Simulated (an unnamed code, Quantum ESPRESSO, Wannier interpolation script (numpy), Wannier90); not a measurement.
# Berry curvature and Hall response of free-standing triangular Os monolayer, spacing 2.904 A, part 3 of 3

Aim: the intrinsic anomalous Hall and Nernst conductivities of free-standing triangular Os monolayer, spacing 2.904 A, and how far they are converged.

Quantum ESPRESSO and Wannier90; PBE, plane waves, spinors with spin–orbit coupling; Wannier interpolation.

So far. Step 2 (The state with spin–orbit coupling): The run ends ferromagnetic, in the typed pattern.

### 9. Sums over the zone

Level of this step: Wannier interpolation of PBE plane-wave DFT on spinors with spin-orbit coupling, PseudoDojo norm-conserving fully relativistic potentials; rigid bands, intrinsic parts; majority spin along the axis (Wannier interpolation script (numpy)).

The Berry curvature peaks sharply where spin–orbit coupling splits states near the Fermi energy, so the sum is repeated on finer meshes, and a temperature smooths the occupation step.

A script takes Wannier90's subspace and gauge as they are, with no iterations of its own, and reads the exact spin matrices. Pairs of states closer than 0.02 eV are damped in the spin and orbital sums (the key broadening serves the optics alone). Meshes are rounded to multiples of the Wannier mesh, and the results are averaged over the point group, which imposes its zeros and equalities. The key l_leaves_out drops the listed p shells from the orbital operator. The cell holds 14.0 Å along the normal, vacuum included. Logs give S/cm of that cell; tables and results give the sheet's conductance, and components with a current or field along the normal have no meaning. The axis is that of the majority spin, which the programs print as a positive magnetization.

The input, berry.in:

```
seed = w
model = wannier90
reduce_mesh = true
fermi_energy = -1.13506
temperature = 200
threads = 2
electrons = 8
moments = -0.000 0.000 1.029
meshes = 65 65 1  140 140 1  210 210 1
outer_window = -7.59 29.24
frozen_window = -7.59 1.86
l_leaves_out = 2  # p shells of the metals
broadening = 0.05
plane = -0.5 -0.5 -0.0  1 0 0  0 1 0
plane_points = 61
node_window = 0.2
node_mesh = 14
```

The run is started by

```sh
> python berry.py berry.in
```

The program printed:

```text
Wannier interpolation of Berry-phase quantities

 bands 81, functions 18, k-points 25 (5 5 1), neighbours 8
 states in the outer window: 77 to 80; frozen: 10 to 14
 subspace: Omega_I = 17.3018 A^2 [...]; least singular value of the projections 1.07e-01; [...]; share on the trial orbitals 0.9900
 total spread 29.0555 A^2
   n      centre (A)                     spread (A^2)
   1    0.0000    0.0000    7.0000     2.0745
   2    0.0000    0.0000    7.0000     2.1115
   3    0.0000    0.0000    7.0000     2.3835
   4    0.0000    0.0000    7.0000     2.4596
   5    0.0000    0.0000    7.0000     2.4651
   6    0.0000    0.0000    7.0000     2.4892
[...]
sums are averaged over 24 operations of the point group (12 with time reversal)
 Fermi level of the model for 8 electrons at 200 K: -1.2275 eV (-92 meV from the typed one)
 model ready after 1 s

 anomalous Hall conductivity at the Fermi level (S/cm)
   mesh            T = 0: yz          zx          xy    |  T: yz          zx          xy       seconds   points summed
   65   65    1          0.0         0.0      -219.9  |         0.0         0.0      -218.9       1.1      4225
  140  140    1          0.0         0.0      -226.0  |         0.0         0.0      -221.6       0.6      2000
  210  210    1          0.0         0.0      -222.4  |         0.0         0.0      -220.4       1.1      4225
 mesh 65 65 1: spin Hall z:xy x:yz y:zx     136.4       4.4      37.2; orbital    1140.1    -272.0      78.4; Nernst   0.000   0.000   0.298
 mesh 140 140 1: spin Hall z:xy x:yz y:zx     135.3       4.5      37.0; orbital    1139.5    -272.0      78.1; Nernst   0.000   0.000   0.304
 mesh 210 210 1: spin Hall z:xy x:yz y:zx     135.9       4.4      37.2; orbital    1140.0    -272.0      78.1; Nernst   0.000   0.000   0.320
 largest part removed by the averaging on the shifted mesh 65 65 1 (noise of model and mesh): ahc 0, shc 0, ohc 0

 at the Fermi level, T = 200 K: states below 8.000, density of states 1.124 /eV a cell
 anomalous Nernst conductivity yz zx xy (A/(m K)):     0.000     0.000     0.320
 plasma energies xx yy zz (eV):    4.568    4.568    0.000
 spin moment of the model (muB):    0.000    0.000    1.306
 orbital moment about the atoms (muB):   0.0000   0.0000   0.1694
 spin Hall conductivity ((hbar/e) S/cm); rows current, columns field
   x         0.0        0.0        0.0
             0.0        0.0        4.4
             0.0      -37.2        0.0
   y         0.0        0.0       -4.4
             0.0        0.0        0.0
            37.2        0.0        0.0
   z         0.0      135.9        0.0
          -135.9        0.0        0.0
             0.0        0.0        0.0
 orbital (atom-centred) Hall conductivity ((hbar/e) S/cm); rows current, columns field
   x         0.0        0.0        0.0
             0.0        0.0     -272.0
             0.0      -78.1        0.0
   y         0.0        0.0      272.0
             0.0        0.0        0.0
            78.1        0.0        0.0
   z         0.0     1140.0        0.0
         -1140.0        0.0        0.0
             0.0        0.0        0.0
[...]
curvature map on 61 x 61 points: largest |Omega| x y z (A^2)        0.0        0.0       32.4

 touching points of neighbouring bands within 0.2 eV: 2 found (0 s; the search isn't exhaustive)
    k (fractional)              lower band  E-EF (eV)  Chern number
  -0.0496  -0.1312   0.0000        9      -0.196 line or unresolved
  -0.1314  -0.0493   0.0000        9      -0.196 line or unresolved

 done after 4 s
```

The job ended after 4.8 s (2 threads of Arm Neoverse V2, shared host; peak memory 0.16 GiB).

Counting electrons on the dense mesh moves the Fermi energy by -92 meV from the typed one; the mesh and smearing of the self-consistent run and the miss of the model all enter. All sums of the script use the moved value.

The model follows the run's bands within 1.5 eV of the Fermi energy to 24 meV r.m.s. and 119 meV at worst, inside the 50 and 400 meV that were set as limits.

On the meshes from coarse to fine the Hall conductance at 200 K reads -0.791, -0.801 and -0.797 e²/h. The last step changes it by under 1 %, so at the Fermi energy the sum has settled for this model.

On the meshes from coarse to fine the spin Hall component z:xy at 200 K reads 0.493, 0.489 and 0.491 (hbar/e) e²/h. The last step changes it by under 1 %, so at the Fermi energy the sum has settled for this model.

T = 200 K, mesh [210, 210, 1]. Table of anomalous Hall conductivity, xy by shift of the Fermi energy, zero at the neutral filling:

| shift of the Fermi energy (eV) | anomalous Hall conductivity, xy (e²/h) |
| --- | --- |
| -1.50 | 0.993 |
| -1.40 | 0.032 |
| -1.35 | -0.258 |
| -1.25 | -0.138 |
| -1.20 | -0.224 |
| -1.10 | -0.933 |
| -1.00 | -2.44 |
| -0.95 | -2.84 |
| -0.85 | -1.97 |
| -0.75 | -0.516 |
| -0.70 | -0.102 |
| -0.60 | 0.302 |
| -0.55 | -0.517 |
| -0.45 | -0.055 |
| -0.35 | 1.36 |
| -0.30 | 1.69 |
| -0.20 | 0.838 |
| -0.10 | -0.374 |
| -0.05 | -0.644 |
| 0.00 | -0.796 |
| 0.05 | -0.885 |
| 0.10 | -0.933 |
| 0.20 | -0.93 |
| 0.30 | -0.682 |
| 0.35 | -0.298 |
| 0.45 | 0.723 |
| 0.55 | -0.401 |
| 0.60 | -1.14 |
| 0.70 | -2.62 |
| 0.75 | -4.47 |
| 0.85 | -4.51 |
| 0.95 | -2.45 |
| 1.00 | -2.1 |
| 1.10 | -1.08 |
| 1.20 | -0.25 |
| 1.25 | 0.04 |
| 1.35 | 0.284 |
| 1.40 | 0.352 |
| 1.50 | 0.449 |

T = 200 K, mesh [210, 210, 1]. Table of spin Hall conductivity, z:xy by shift of the Fermi energy, zero at the neutral filling:

| shift of the Fermi energy (eV) | spin Hall conductivity, z:xy ((hbar/e) e²/h) |
| --- | --- |
| -1.50 | 0.784 |
| -1.40 | -0.515 |
| -1.30 | -0.797 |
| -1.20 | -0.433 |
| -1.10 | 0.029 |
| -1.00 | 0.525 |
| -0.90 | 0.593 |
| -0.80 | 0.137 |
| -0.65 | 0.582 |
| -0.55 | 1.03 |
| -0.45 | 1.19 |
| -0.35 | 1.34 |
| -0.25 | 1.25 |
| -0.15 | 0.761 |
| -0.05 | 0.525 |
| 0.00 | 0.491 |
| 0.05 | 0.481 |
| 0.15 | 0.503 |
| 0.25 | 0.564 |
| 0.35 | 0.673 |
| 0.45 | 0.777 |
| 0.55 | 0.751 |
| 0.65 | 0.688 |
| 0.80 | 0.457 |
| 0.90 | 0.632 |
| 1.00 | 0.531 |
| 1.10 | 0.542 |
| 1.20 | 0.64 |
| 1.30 | 0.698 |
| 1.40 | 0.7 |
| 1.50 | 0.707 |

Sign(Ω) log10(1 + |Ω|/Å²), Ω along z of the filled states over k along [1.0, 0.0, 0.0] and k along [0.0, 1.0, 0.0].

Ten even steps from '_' (-0.71) to '@' (0.83), each cell a mean:
```
========++++++++++++++++==========++++++++======++++==++====
======--==**************++--======++++----==========----++++
++==::__--********##******++....--====--::==========--::--++
++++++==##########%%%%########++++++**++==================++
++******##%%%%%%%%%%%%%%%%%%%%%%##******++==================
++++****##%%%%@@@@%%%%%%%%%%@@@@%%####****++++==============
++++**####%%%%@@%%++++++++++**%%%%%%%%##****++++====----====
++****####%%%%%%**--++**##**++==++%%%%%%%%##****++++--::--++
++******##%%%%%%**++**%%%%@@%%##**++##%%%%%%##****++==++==++
======**##%%%%%%**++##%%@@%%%%@@@@##++**%%%%%%##**==--==++++
====--..##%%%%@@##==**%%@@******%%@@##++++@@%%%%##--..======
======..--##%%%%@@++++##@@%%******@@%%**==##@@%%%%##..--====
++++==--==**##%%%%%%**++##@@@@%%%%@@%%##++**%%%%%%##**======
++==++==++****##%%%%%%##++**##%%@@%%%%**++**%%%%%%##******++
++--::--++++****##%%%%%%%%++==++**##**++--**%%%%%%####****++
====----====++++****##%%%%%%%%**++++++++++%%@@%%%%####**++++
==============++++****####%%@@@@%%%%%%%%%%@@@@%%%%##****++++
==================++******##%%%%%%%%%%%%%%%%%%%%%%##******++
++==================++**++++++########%%%%##########==++++++
++--::--==========::--====--....++******##********--__::==++
++++----==========----++++======--++**************==--======
====++==++++======++++++++==========++++++++++++++++========
```
Columns: k along [1.0, 0.0, 0.0] from -0.5 to 0.5; rows upwards: k along [0.0, 1.0, 0.0] from -0.5 to 0.5.

### 10. Outcome

```json
{"state": "ferromagnetic", "anomalous Hall conductivity at 200 K, σ_xy": "-0.797 e²/h", "anomalous Nernst conductivity at 200 K": "0.45 nA/K, in doubt", "spin Hall conductivity z:xy (spin:current,field) at 200 K": "0.491 (hbar/e) e²/h", "Wannier functions": "18, miss along the path 24 meV r.m.s. near the Fermi energy"}
```

**Reading.** At 200 K the intrinsic Hall conductivity of the sheet is -0.797 e²/h (in doubt, see below). The spin Hall conductivity z:xy is 0.491 (hbar/e) e²/h. Within ±1.0 eV this spin Hall component is largest in size, about 1.4, with the Fermi energy shifted by -0.30 eV; away from zero shift the mesh wasn't checked. In doubt: the Hall value (on a common mesh the model from a second program gives -1.2 against -0.797 for one component), the Nernst value (on a common mesh the model from a second program gives 0.0214 against 0.448 for one component) and the spin Hall value (on a common mesh the model from a second program gives 0.328 against 0.491 for one component). A shift of the Fermi energy by ±0.1 eV moves the largest component between -0.933 and -0.374 e²/h, so doping, disorder or another functional can change it much. The curvature on the map reaches about 32 Å². In the results only the spin Hall component with the spin along the moments is given; where spin–orbit splittings are small, it also hangs on the damping of close pairs (0.02 eV here). Only the intrinsic part is computed; wherever there are carriers, scattering adds side-jump and skew parts of either sign. The typed magnetic state was kept; it was not shown to be the lowest, and a real sample may order otherwise. The atoms were not relaxed.

[Logs and program files are shortened in this print: banners, set-up blocks, solver, clock and traceback lines can be left out without a mark of their own.]

[Logs are printed without paths, hosts, clocks, repeated set-up lines and the standing remarks that a program may print on its own settings, such as how far it seeks lower states.]

[Hosts, paths, dates, database ids (printed as entryN), source tags and the programs' standing remarks are cut or masked in the printed files.]

[Where a cell is said to come from a database of computed structures, the database is the Materials Project.]

[Lattice constants of own cells that a recipe calls measured were typed without a cited source.]

[This study's Quantum ESPRESSO runs used version 7.5.]
